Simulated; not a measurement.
# I(V) of Al(100) / 4 layers LiH / Fe(100)

How does Al(100) / 4 layers LiH / Fe(100) conduct as the bias rises, and where does the voltage fall?

Method: plane-wave DFT, PBE+D3(BJ), PAW files, collinear spin; relaxation of a short slab with its lowest layers held; PAW set soft_1, in the first sound run; inputs show where later runs differ.

**1. Set-up**

The cell holds 16 atoms: 4 Al, 4 H, 4 Li and 4 Fe. Its edges and angles: a = 2.862 Å, b = 2.862 Å, c = 35.334 Å, α = 90.0°, β = 90.0°, γ = 90.0°. It derives from LiH and Al and Fe. Vacuum lies along c.

**2. Relaxing the junction's middle**

The distances at the junction aren't known in advance. A short slab of four layers a side finds them cheaply; its lowest layers are held. D3(BJ) dispersion is added in case the barrier binds weakly; it also acts between the metal's atoms, where it tends to overbind.

Input file input.yaml:

```yaml
crystal:
  lattice:
    - [2.862347037, 0.0, 0.0]
    - [0.0, 2.862347037, 0.0]
    - [0.0, 0.0, 35.334095155]
  atoms:
    - { symbol: Al, position: [0.5, 0.5, 0.1698076595] }
    - { symbol: Al, position: [0.0, 0.0, 0.2270890188] }
    - { symbol: Al, position: [0.5, 0.5, 0.2843703781] }
    - { symbol: Al, position: [0.0, 0.0, 0.3416517374] }
    - { symbol: H, position: [0.0, 0.0, 0.3977214771] }
    - { symbol: Li, position: [0.5, 0.5, 0.3977214771] }
    - { symbol: H, position: [0.5, 0.5, 0.4559985198] }
    - { symbol: Li, position: [0.0, 0.0, 0.4559985198] }
    - { symbol: H, position: [0.0, 0.0, 0.5142755624] }
    - { symbol: Li, position: [0.5, 0.5, 0.5142755624] }
    - { symbol: H, position: [0.5, 0.5, 0.5725526051] }
    - { symbol: Li, position: [0.0, 0.0, 0.5725526051] }
    - { symbol: Fe, position: [0.5, 0.5, 0.6232467265], spin: 3.0 }
    - { symbol: Fe, position: [0.0, 0.0, 0.6639273212], spin: 3.0 }
    - { symbol: Fe, position: [0.5, 0.5, 0.704607916], spin: 3.0 }
    - { symbol: Fe, position: [0.0, 0.0, 0.7452885107], spin: 3.0 }
magnetization:
  spin_polarized: true
kpoints:
  mp_grid: { grid: [9, 9, 1] }
hamiltonian:
  xc: pbe
  dispersion: d3bj
  pseudopotentials: { kind: paw, paw: { folder: soft_1 } }
scf:
  occupations: { method: fermi_dirac, width: 0.1 }
relax:
  f_tol: 0.03
  max_steps: 80
  constraints: [{ sites: [0, 1] }]
output:
  write_potential: true
  write_density: true
  volumetric_format: npy
```

Command:

```sh
dft run input.yaml --threads 4 --pin off --max-ram 15360MiB --backend cpu --events-out ev --progress --plain --runs-dir out
```

Numbers of over 12 decimals in the logs are rounded to 6 here.

The program printed:

```text
Engine: dft, aarch64-unknown-linux-gnu
Pseudopotentials: kind: paw
Pseudopotential: Al, paw, valence charge 3, recommended cutoff 420 eV (normal), soft_1/Al.paw
Pseudopotential: H, paw, valence charge 1, recommended cutoff 420 eV (normal), soft_1/H.paw
Pseudopotential: Li, paw, valence charge 3, recommended cutoff 420 eV (normal), soft_1/Li.paw
Pseudopotential: Fe, paw, valence charge 16, recommended cutoff 420 eV (normal), soft_1/Fe.paw
Functional definition: PBE
  parameter kappa = 0.804
  parameter beta = 0.066725
  exchange = pbe_x(kappa = kappa, mu = beta*pi^2/3)
  correlation = pbe_c(beta = beta)
Crystal: 16 atoms, lattice volume = 289.493 Å³
Basis set: ecut = 420 eV, 5651 PW (Γ), exchange–correlation on 40×40×480 points (8 copies of the dense FFT grid, shifted against one another)
Bands: 68, of which v1, the nominal top of the filled ones, is band 46 counted from 1 (45 counted from 0)
Symmetry: 8 space group operations
Space group: P4mm (ITA 99), of the structure as read, at distance tolerance 6.6e-5 Å
Magnetic group: BNS 99.163 (UNI 823), of the structure as read, at distance tolerance 6.6e-5 Å
k-points: 15 of 81
Non-local potential: Al, projectors of the file, l = 0: 2, l = 1: 2, l = 2: 1
Non-local potential: H, projectors of the file, l = 0: 2, l = 1: 1
Non-local potential: Li, projectors of the file, l = 0: 3, l = 1: 2, l = 2: 1
Non-local potential: Fe, projectors of the file, l = 0: 3, l = 1: 2, l = 2: 3, l = 3: 1
PAW form: soft (Blöchl's): semilocal exchange-correlation on the pseudo side does not see the compensation charge
PAW one-centre angular grid: Al, 110 points (default); XC on 64 Gauss nodes
PAW one-centre angular grid: H, 110 points (default); XC on 64 Gauss nodes
PAW one-centre angular grid: Li, 110 points (default); XC on 96 Gauss nodes
PAW one-centre angular grid: Fe, 590 points (default); XC on 64 Gauss nodes
Initial density: superposition of atomic densities (neutral atoms: chi_scale 0, normalization atom)
Starting moments: Σ|m| = 12 μB on 4 of 16 sites
Initial wavefunctions: pseudopotential atomic-orbital guess
Functional: x = pbe(κ = 0.804, μ = 0.219515), c = pbe(β = 0.066725)
SCF iter   1: F=—  HF=-20958.719796 eV  |F-HF|=—  |Δ(HF+E_count)|=         —  Δρ=2.84e-2 (↑2.04e-2 ↓2.84e-2)  dr2=8.05e1  dr2_m=3.97e-1  M=11.014 μB ∫|m|=11.326 μB  β_m=0.30  ethr=3.10e-3  ⟨swp⟩=12.8  Hψ=12062  notcnv=0  defer=46
Mixer restart at iter 1: flushing history
preconditioner: auto → LDOS  [metal: Δε(μ)=0.015 eV  Ē_g=6.711 eV  σ=0.100 eV  W_gap=0.04  n_scr=44 (ndim 8)  ℏωp=15.7 eV  f_vac=0.317  D(μ)=6.97/eV (n_scr^D=22)]
spin=Collinear: LDOS preconditioning applied to the charge; magnetization (m = ρ↑ − ρ↓) channel mixes plain (no charge-response kernel on spin).
SCF iter   2: F=—  HF=-20957.047031 eV  |F-HF|=—  |Δ(HF+E_count)|=    1.67e0  Δρ=1.80e-2 (↑1.31e-2 ↓1.80e-2)  dr2=2.83e1  dr2_m=2.18e-1  M=11.078 μB ∫|m|=11.431 μB  β_m=0.45  ethr=3.10e-3  ⟨swp⟩=2.5  Hψ=3470  notcnv=0  defer=142
SCF iter   3: F=—  HF=-20957.883192 eV  |F-HF|=—  |Δ(HF+E_count)|=   8.36e-1  Δρ=8.58e-3 (↑8.58e-3 ↓8.10e-3)  dr2=5.32e0  dr2_m=2.68e-2  M=10.983 μB ∫|m|=11.375 μB  β_m=0.42  ethr=3.10e-3  ⟨swp⟩=3.4  Hψ=3620  notcnv=0  defer=164
SCF iter   4: F=—  HF=-20957.823412 eV  |F-HF|=—  |Δ(HF+E_count)|=   5.98e-2  Δρ=3.94e-3 (↑3.58e-3 ↓3.94e-3)  dr2=2.65e0  dr2_m=1.26e-2  M=10.935 μB ∫|m|=11.367 μB  β_m=0.64  ethr=3.10e-3  ⟨swp⟩=2.2  Hψ=2656  notcnv=0  defer=148
SCF iter   5: F=—  HF=-20957.932501 eV  |F-HF|=—  |Δ(HF+E_count)|=   1.09e-1  Δρ=2.31e-3 (↑2.09e-3 ↓2.31e-3)  dr2=2.88e-1  dr2_m=9.36e-3  M=10.680 μB ∫|m|=11.197 μB  β_m=0.64  ethr=2.88e-3  ⟨swp⟩=1.8  Hψ=2336  notcnv=0  defer=160
SCF iter   6: F=—  HF=-20957.940614 eV  |F-HF|=—  |Δ(HF+E_count)|=         —  Δρ=2.52e-3 (↑2.25e-3 ↓2.52e-3)  dr2=2.48e-1  dr2_m=1.44e-2  M=10.567 μB ∫|m|=11.087 μB  β_m=0.64  ethr=3.13e-4  ⟨swp⟩=1.7  Hψ=2364  notcnv=0  defer=164
SCF iter   7: F=—  HF=-20957.938038 eV  |F-HF|=—  |Δ(HF+E_count)|=   2.58e-3  Δρ=1.19e-3 (↑1.19e-3 ↓8.87e-4)  dr2=1.21e-2  dr2_m=2.68e-3  M=10.595 μB ∫|m|=11.108 μB  β_m=0.82  ethr=2.69e-4  ⟨swp⟩=1.0  Hψ=2063  notcnv=0  defer=164
SCF iter   8: F=—  HF=-20957.937996 eV  |F-HF|=—  |Δ(HF+E_count)|=   4.22e-5  Δρ=4.68e-4 (↑4.68e-4 ↓2.77e-4)  dr2=1.54e-3  dr2_m=1.22e-4  M=10.600 μB ∫|m|=11.110 μB  β_m=0.70  ethr=1.32e-5  ⟨swp⟩=2.1  Hψ=2832  notcnv=0  defer=162
SCF iter   9: F=—  HF=-20957.937720 eV  |F-HF|=—  |Δ(HF+E_count)|=   2.76e-4  Δρ=2.17e-4 (↑2.17e-4 ↓1.31e-4)  dr2=4.70e-4  dr2_m=2.09e-5  M=10.601 μB ∫|m|=11.109 μB  β_m=0.61  ethr=1.68e-6  ⟨swp⟩=2.2  Hψ=3255  notcnv=0  defer=162
SCF iter  10: F=—  HF=-20957.937667 eV  |F-HF|=—  |Δ(HF+E_count)|=   5.26e-5  Δρ=6.16e-5 (↑3.74e-5 ↓6.16e-5)  dr2=1.76e-5  dr2_m=4.61e-6  M=10.599 μB ∫|m|=11.108 μB  β_m=0.77  ethr=5.11e-7  ⟨swp⟩=2.0  Hψ=2593  notcnv=0  defer=162
SCF iter  11: F=—  HF=-20957.937677 eV  |F-HF|=—  |Δ(HF+E_count)|=   9.46e-6  Δρ=3.57e-5 (↑1.92e-5 ↓3.57e-5)  dr2=1.27e-5  dr2_m=4.68e-7  M=10.599 μB ∫|m|=11.107 μB  β_m=0.70  ethr=1.92e-8  ⟨swp⟩=2.3  Hψ=3535  notcnv=0  defer=162
SCF iter  12: F=-20957.937668 eV  HF=-20957.937676 eV  |F-HF|=8.26e-6  |Δ(HF+E_count)|=   6.04e-7  Δρ=1.92e-5 (↑1.58e-5 ↓1.92e-5)  dr2=8.54e-6  dr2_m=7.35e-8  M=10.600 μB ∫|m|=11.107 μB  ethr=1.38e-8  ⟨swp⟩=9.0  Hψ=13878  notcnv=0
WARN: dispersion: an atom stands within reach of a switch of its C6 between two reference coordination numbers of its element: through that C6 alone, e_disp changes by 0.025 eV or more while the distances to its neighbours run over a stretch of 0.05 Å that contains this geometry (sites counted from 0 in the run's list of atoms or, in a supercell that it derives, in that cell's: here a list of 16) — site 15 (Fe): coordination number 5.424 (about 4.93 to 5.92 with every neighbour 0.05 Å farther or nearer), switch near 5.393 between the references 9.138 (weight 0.87) and 1.648 (weight 0.13), e_disp changing by some 0.15 eV. [rest of the remark cut]
SCF 1 converged in 12 iterations: F = -20957.937668 eV  dr2 = 8.54e-6
  greatest PAW one-centre occupation: 1.001 electrons in one spin orbital (limit 2), on the Fe atom at site 15 (counted from 0), in its partial waves of l = 1
relax step   1: F+E_penalty+E_count = -20957.93766804 eV  Δ(F+E_penalty+E_count) = +0.000e0 eV  max|allowed force component| = 2.823e0 eV/Å  Δτ_max = 0.0000 Å  (12 SCF iters, dr2 threshold 2.25e-5 eV, accepted)
Initial density: handed on by an earlier stage of this run
Starting moments: Σ|m| = 12 μB on 4 of 16 sites; this step starts from the density that it was given
[...]
relax step  13: F+E_penalty+E_count = -20958.18198450 eV  Δ(F+E_penalty+E_count) = -1.621e-3 eV  max|allowed force component| = 2.304e-1 eV/Å  Δτ_max = 0.0203 Å  (7 SCF iters, dr2 threshold 6.90e-6 eV, accepted)
relax step  14: F+E_penalty+E_count = -20958.18347900 eV  Δ(F+E_penalty+E_count) = -1.494e-3 eV  max|allowed force component| = 1.602e-1 eV/Å  Δτ_max = 0.0298 Å  (7 SCF iters, dr2 threshold 8.40e-6 eV, accepted)
relax step  15: F+E_penalty+E_count = -20958.18508842 eV  Δ(F+E_penalty+E_count) = -1.609e-3 eV  max|allowed force component| = 9.175e-2 eV/Å  Δτ_max = 0.0655 Å  (10 SCF iters, dr2 threshold 1.24e-5 eV, accepted)
relax step  16: F+E_penalty+E_count = -20958.18531520 eV  Δ(F+E_penalty+E_count) = -2.268e-4 eV  max|allowed force component| = 6.111e-2 eV/Å  Δτ_max = 0.0035 Å  (6 SCF iters, dr2 threshold 2.76e-6 eV, accepted)
relax step  17: F+E_penalty+E_count = -20958.18578853 eV  Δ(F+E_penalty+E_count) = -4.733e-4 eV  max|allowed force component| = 2.825e-2 eV/Å  Δτ_max = 0.0259 Å  (12 SCF iters, dr2 threshold 1.22e-6 eV, accepted)
iter 1 solved again at ethr=2.31e-12 eV; its pass at ethr=3.10e-3 eV (dr2=2.12e-9 eV) is discarded
SCF iter   1: F=—  HF=-20958.185789 eV  |F-HF|=—  |Δ(HF+E_count)|=         —  Δρ=8.04e-7 (↑8.04e-7 ↓4.06e-7)  dr2=2.09e-9  dr2_m=5.83e-10  M=10.305 μB ∫|m|=10.795 μB  β_m=0.65  ethr=2.31e-12  ⟨swp⟩=1.9  Hψ=5374  notcnv=0  defer=196
preconditioner: auto → LDOS  [metal: Δε(μ)=0.018 eV  Ē_g=6.357 eV  σ=0.100 eV  W_gap=0.04  n_scr=20 (ndim 8)  ℏωp=15.7 eV  f_vac=0.322  D(μ)=9.89/eV (n_scr^D=78)]
spin=Collinear: LDOS preconditioning applied to the charge; magnetization (m = ρ↑ − ρ↓) channel mixes plain (no charge-response kernel on spin).
SCF iter   2: F=-20958.185789 eV  HF=-20958.185789 eV  |F-HF|=7.98e-8  |Δ(HF+E_count)|=   2.01e-9  Δρ=2.26e-6 (↑4.84e-7 ↓2.26e-6)  dr2=8.12e-8  dr2_m=2.97e-9  M=10.305 μB ∫|m|=10.795 μB  ethr=2.27e-12  ⟨swp⟩=6.0  Hψ=10978  notcnv=0
WARN: dispersion: an atom stands within reach of a switch of its C6 between two reference coordination numbers of its element: through that C6 alone, e_disp changes by 0.025 eV or more while the distances to its neighbours run over a stretch of 0.05 Å that contains this geometry (sites counted from 0 in the run's list of atoms or, in a supercell that it derives, in that cell's: here a list of 16) — site 15 (Fe): coordination number 5.327 (about 4.83 to 5.82 with every neighbour 0.05 Å farther or nearer), switch near 5.393 between the references 1.648 (weight 0.98) and 9.138 (weight 0.02), e_disp changing by some 0.15 eV. [rest of the remark cut]
SCF 18 converged in 2 iterations: F = -20958.185789 eV  dr2 = 8.12e-8
relax step  18: F+E_penalty+E_count = -20958.18578872 eV  Δ(F+E_penalty+E_count) = -1.985e-7 eV  max|allowed force component| = 2.825e-2 eV/Å  Δτ_max = 0.0000 Å  (2 SCF iters, accepted)
NSCF: frozen V_eff on 15 k-points
the band table was solved once a step of the walk had ended and its energy, with any forces and stress, was formed, with the checks that follow a solve (11626 applications of the Hamiltonian). They found nothing against the state; the energy, forces and stress were not computed again (output.eigenvalues in the input reference)
WARN: The output density's exchange-correlation potential varies sharply where the density is thin. Do not read a vacuum level from v_tot or v_xc, or from such a field of the output density. On a cell that repeats whose density bears no net charge and no dipole along the vacuum's axis use v_es (v_loc + v_h of the components); under efield.dipole_correction with no amplitude use v_es + v_field, which holds any externa [...]
SCF converged after 2 iterations
Magnetization: 10.3052 μB (51.1526 up, 40.8474 down)
Absolute magnetization: 10.7952 μB (∫|ρ↑−ρ↓|, with the PAW one-centre terms)
Spin contamination: 0.3336 ħ² per cell (⟨S²⟩ above its minimum at these occupations)
Per-site moments (μB) at R_I (Å): [(-0.000299914, 1.180718), (-0.00028005, 1.180718), (-0.000279462, 1.180718), (-0.000202838, 1.004023), (-0.000632108, 0.780892), (8.79824279392374e-6, 0.836331), (-0.00100097, 0.773043), (0.000119707, 0.780892), (-0.00142344, 0.773915), (0.00140757, 0.773043), (-0.00498244, 0.706238), (-0.00339088, 0.773915), (2.113499, 0.706238), (2.368725, 0.997189), (2.482563, 1.028039), (2.980074, 1.029797)]
Free energy (F): -20958.185789 eV
Harris-Foulkes:  -20958.185789 eV  (|F-HF|=7.98e-8)
Internal energy: -20957.880115 eV  (E = F + TS)
E sigma→0 (E₀):  -20958.032952 eV
Entropy (-TS):   -0.305674 eV (-19.105 meV/atom)
Fermi energy:    3.764826 eV
--- Per-component energies (eV) ---
  E_band       = -2138.722167
  E_kinetic    = 1522.037434
  E_local      = -184585.405421  (includes V_loc(G=0)·N_el)
  E_nonlocal   = 1130.613283
  E_hartree    = 90980.153870
  E_xc         = -659.389083
  E_vxc        = -770.171831  (∫ρ·V_xc dr)
  E_paw        = -7509.063686  (= ΣΔE_a)
  E_vpaw       = -1396.019184  (= ΣTr[D̂ρ^β])
  E_aug_tail   = -0.006688  (compensation charges beyond the density's cutoff)
  E_ewald      = 78166.809498
  E_disp       = -3.629322  (pairwise vdW)
  E_smearing   = -0.305674  (= −TS)
  E_closure    = -0.000000  (closes the sum)
  Σ components = -20958.185789   (vs F -20958.185789, Δ=0.00e0)
--- Forces (eV/Å), atoms counted from 1 ---
  atom   1  Al    -0.00000000    -0.00000000    -0.09258380
  atom   2  Al     0.00000000     0.00000000     0.09212244
  atom   3  Al     0.00000000    -0.00000000     0.01337297
  atom   4  Al    -0.00000000    -0.00000000    -0.00532557
  atom   5  H     -0.00000000     0.00000000    -0.00037371
  atom   6  Li     0.00000000    -0.00000000     0.00310582
  atom   7  H     -0.00000000    -0.00000000    -0.00034213
  atom   8  Li     0.00000000    -0.00000000     0.00412485
  atom   9  H     -0.00000000    -0.00000000    -0.00557642
  atom  10  Li    -0.00000000    -0.00000000    -0.00403893
  atom  11  H     -0.00000000    -0.00000000    -0.00674597
  atom  12  Li     0.00000000     0.00000000     0.01364000
  atom  13  Fe    -0.00000000     0.00000000    -0.00328923
  atom  14  Fe    -0.00000000    -0.00000000    -0.01133221
  atom  15  Fe     0.00000000    -0.00000000     0.02825133
  atom  16  Fe    -0.00000000     0.00000000    -0.02492286
  max |Σ_I F_I| component: 8.66e-5 eV/Å
--- Band table (eV; the first three rows and the last of 30) ---
  k-point 0 ↑: bands = [... 42 lower, 2.0949, 2.0949, 2.1627, 2.3118, 2.7565, 2.9270, 3.1930, 3.1930, ... 18 higher]
  k-point 1 ↑: bands = [... 42 lower, 2.0963, 2.3250, 2.3581, 2.3955, 2.6249, 2.8672, 3.0738, 3.3317, ... 18 higher]
  k-point 2 ↑: bands = [... 42 lower, 2.1598, 2.4220, 2.4708, 2.5997, 2.7074, 2.8032, 2.9758, 3.4209, ... 18 higher]
  k-point 14 ↓: bands = [... 42 lower, 4.1235, 4.2766, 4.4027, 5.0231, 5.0745, 5.2865, 5.3442, 5.4245, ... 18 higher]
--- Relaxed structure (18 steps of the walk, 15 accepted, 0 SCFs on fresh bases) ---
  F+E_penalty+E_count = -20958.18578872 eV   max|allowed force component| = 2.825e-2 eV/Å
  atoms:
    - { symbol: Al, position: [0.5, 0.5, 0.169808] }
    - { symbol: Al, position: [0.0, 0.0, 0.227089] }
    - { symbol: Al, position: [0.5, 0.5, 0.286256] }
    - { symbol: Al, position: [7.443347831475456e-18, 0, 0.344755] }
    - { symbol: H, position: [3.817974952541567e-17, 0, 0.413640] }
    - { symbol: Li, position: [0.5, 0.5, 0.410278] }
    - { symbol: H, position: [0.5, 0.5, 0.468728] }
    - { symbol: Li, position: [2.6905547252206806e-17, 0.0, 0.467217] }
    - { symbol: H, position: [2.3677273681603822e-17, 0, 0.524148] }
    - { symbol: Li, position: [0.5, 0.5, 0.521766] }
    - { symbol: H, position: [0.5, 0.5, 0.578211] }
    - { symbol: Li, position: [1.1255036144295552e-17, 0, 0.577245] }
    - { symbol: Fe, position: [0.5, 0.5, 0.626665] }
    - { symbol: Fe, position: [3.594486547744304e-19, 0, 0.664077] }
    - { symbol: Fe, position: [0.5, 0.5, 0.705232] }
    - { symbol: Fe, position: [3.1299758338660175e-18, 0, 0.746594] }
```

Run time: 5.4 min. Hardware: 4 threads of Arm Neoverse V1, shared host; peak memory 1 GiB; 21 min of CPU time.

The steps of the relaxation:

```csv
step,energy less that of the first step (eV),largest force component (eV/Å)
1,0.0000,2.8226
2,0.0436,1.2778
3,-0.0931,0.9417
4,-0.1560,0.8352
5,-0.2178,3.1049
6,-0.2004,0.7634
7,-0.2133,0.7117
8,-0.2249,0.6175
9,-0.2325,0.5792
10,-0.2394,0.3806
11,-0.2402,0.5249
12,-0.2427,0.2088
13,-0.2443,0.2304
14,-0.2458,0.1602
15,-0.2474,0.0917
16,-0.2476,0.0611
17,-0.2481,0.0283
18,-0.2481,0.0283
```

Relaxation steps 2, 6, 7 were tried and not accepted.

The run keeps the 8 symmetry operations that it works with, so distortions that break them were not tested.

The atoms that moved most (Å):

```csv
atom,dx,dy,dz,length
H5,0.000,0.000,0.562,0.562
H7,0.000,0.000,0.450,0.450
Li6,0.000,0.000,0.444,0.444
Li8,0.000,0.000,0.396,0.396
H9,0.000,0.000,0.349,0.349
Li10,0.000,0.000,0.265,0.265
H11,0.000,0.000,0.200,0.200
Li12,0.000,0.000,0.166,0.166
```

Numbers from this step:

```yaml
free_energy: -20958.1858 eV
energy_at_zero_smearing: -20958.0330 eV
fermi_energy: 3.765 eV
magnetization: 10.31 μB
absolute_magnetization: 10.80 μB
```

The largest force component on a free atom ends at 0.028 eV/Å, under the tolerance of 0.03, after 18 steps.

[end of part 1 of 2]

[Logs are printed without paths, hosts, clocks, repeated set-up lines and the standing remarks that a program may print on its own settings, such as how far it seeks lower states.]

[Hosts, paths, dates, database ids (printed as entryN), source tags and the programs' standing remarks are cut or masked in the printed files.]
